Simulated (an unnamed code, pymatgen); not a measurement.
## ZnAs2Rh2: calculated diffraction lines

Space group I4/mmm (no. 139), a = 4.3968 Å, c = 9.0824 Å.

| site | atom | x | y | z |
| --- | --- | --- | --- | --- |
| 4d | Rh | 1/2 | 0 | 1/4 |
| 4e | As | 0 | 0 | 0.3665 |
| 2a | Zn | 0 | 0 | 0 |

The structure is made up (other elements in a known structure type) and was relaxed with DFT (PBE) in that symmetry; it need not be stable.

Q: Which lines appear with Cu Kα1 X-rays, λ = 1.54056 Å between 5° and 80°, and how strong are they (lines of intensity 1 or more; no thermal factor)?

```csv
2θ (°),d (Å),I,hkl
19.531,4.5412,38.5,002
22.447,3.9575,4.6,101
34.946,2.5654,100.0,112
35.987,2.4935,50.4,103
39.661,2.2706,4.3,004
41.021,2.1984,85.8,200
45.819,1.9787,15.9,202
47.258,1.9218,1.2,211
49.679,1.8337,43.4,114
54.621,1.6789,8.3,105
55.694,1.6490,27.7,213
58.379,1.5794,5.3,204
59.407,1.5545,28.1,220
63.167,1.4707,6.1,222
68.939,1.3610,20.2,116
70.522,1.3343,7.5,215
70.815,1.3295,24.0,312
71.453,1.3192,6.4,303
73.814,1.2827,2.5,224
76.315,1.2468,1.2,206
```

The strongest lines are 112 at 34.95°, 200 at 41.02° and 103 at 35.99°. These are simulated lines (pymatgen; kinematic powder X-ray diffraction, neutral independent atoms without anomalous dispersion, Lorentz-polarisation factor of an unpolarised beam without monochromator).

Intensity goes as |F|² × multiplicity × Lorentz-polarisation factor, with F = Σ f exp(−B s²) × Σ exp 2πi(hx + ky + lz) over the elements, s = sin θ/λ (f in electrons):

| hkl | s (Å⁻¹) | Rh: f·T × phase sum | As: f·T × phase sum | Zn: f·T × phase sum | abs F | m | LP | I |
| --- | --- | --- | --- | --- | --- | --- | --- | --- |
| 112 | 0.195 | 36.11 × (4.00) | 26.45 × (-0.42) | 24.49 × (2.00) | 182.2 | 8 | 19.4 | 100.0 |
| 213 | 0.303 | 30.80 × (0.00) | 22.59 × (3.24) | 20.57 × (2.00) | 114.4 | 16 | 6.8 | 27.7 |
| 222 | 0.340 | 29.19 × (-4.00) | 21.44 × (-0.42) | 19.33 × (2.00) | 87.2 | 8 | 5.2 | 6.1 |

For 112, |F| is 61 % of what all atoms in phase would give; for 222 it is 36 %.

Give the powder pattern for neutrons of λ = 2.0775 Å, 2θ from 10° to 130° (lines of intensity 2 or more; isotropic B of 0.39 Å² (Rh), 0.38 Å² (As) and 0.5 Å² (Zn)).

| 2θ (°) | d (Å) | I | hkl |
| --- | --- | --- | --- |
| 26.446 | 4.5412 | 11.9 | 002 |
| 30.434 | 3.9575 | 6.4 | 101 |
| 39.037 | 3.1090 | 10.2 | 110 |
| 47.771 | 2.5654 | 72.8 | 112 |
| 49.237 | 2.4935 | 71.8 | 103 |
| 56.394 | 2.1984 | 100.0 | 200 |
| 63.331 | 1.9787 | 10.1 | 202 |
| 65.437 | 1.9218 | 3.4 | 211 |
| 69.012 | 1.8337 | 56.5 | 114 |
| 76.446 | 1.6789 | 20.1 | 105 |
| 78.088 | 1.6490 | 70.3 | 213 |
| 82.246 | 1.5794 | 2.5 | 204 |
| 83.860 | 1.5545 | 56.8 | 220 |
| 89.867 | 1.4707 | 6.5 | 222 |
| 96.678 | 1.3904 | 5.3 | 310 |
| 99.500 | 1.3610 | 48.4 | 116 |
| 102.249 | 1.3343 | 30.4 | 215 |
| 102.764 | 1.3295 | 52.4 | 312 |
| 103.893 | 1.3192 | 27.1 | 303 |
| 108.156 | 1.2827 | 2.0 | 224 |
| 113.172 | 1.2444 | 4.2 | 107 |
| 118.512 | 1.2086 | 2.1 | 321 |
| 122.335 | 1.1857 | 75.0 | 314 |

The strongest lines are 200 at 56.39°, 314 at 122.33° and 112 at 47.77°. Calculated with pymatgen: kinematic powder neutron diffraction, constant wavelength, bound coherent scattering lengths of natural elements, Lorentz factor 1/(sin² θ cos θ), nuclear scattering alone.

Scattering powers: Rh Z = 45, b = 5.88 fm, As Z = 33, b = 6.58 fm and Zn Z = 30, b = 5.68 fm.

What the underlying runs cost (ZnAs2Rh2), all on 4 threads of Arm Neoverse V2, shared host:

| program | run | level | atoms | k-mesh | cutoff | wall time |
| --- | --- | --- | --- | --- | --- | --- |
| pymatgen | X-ray powder pattern | – | – | – | – | 1.2 s |
| pymatgen | neutron powder pattern | – | – | – | – | 1.1 s |
| unnamed code | cell relaxation | PBE | 5 | 10×10×10 | 420 eV | 68 s |

[Logs are printed without paths, hosts, clocks, repeated set-up lines and the standing remarks that a program may print on its own settings, such as how far it seeks lower states.]

[A formula made up here can match a known compound.]
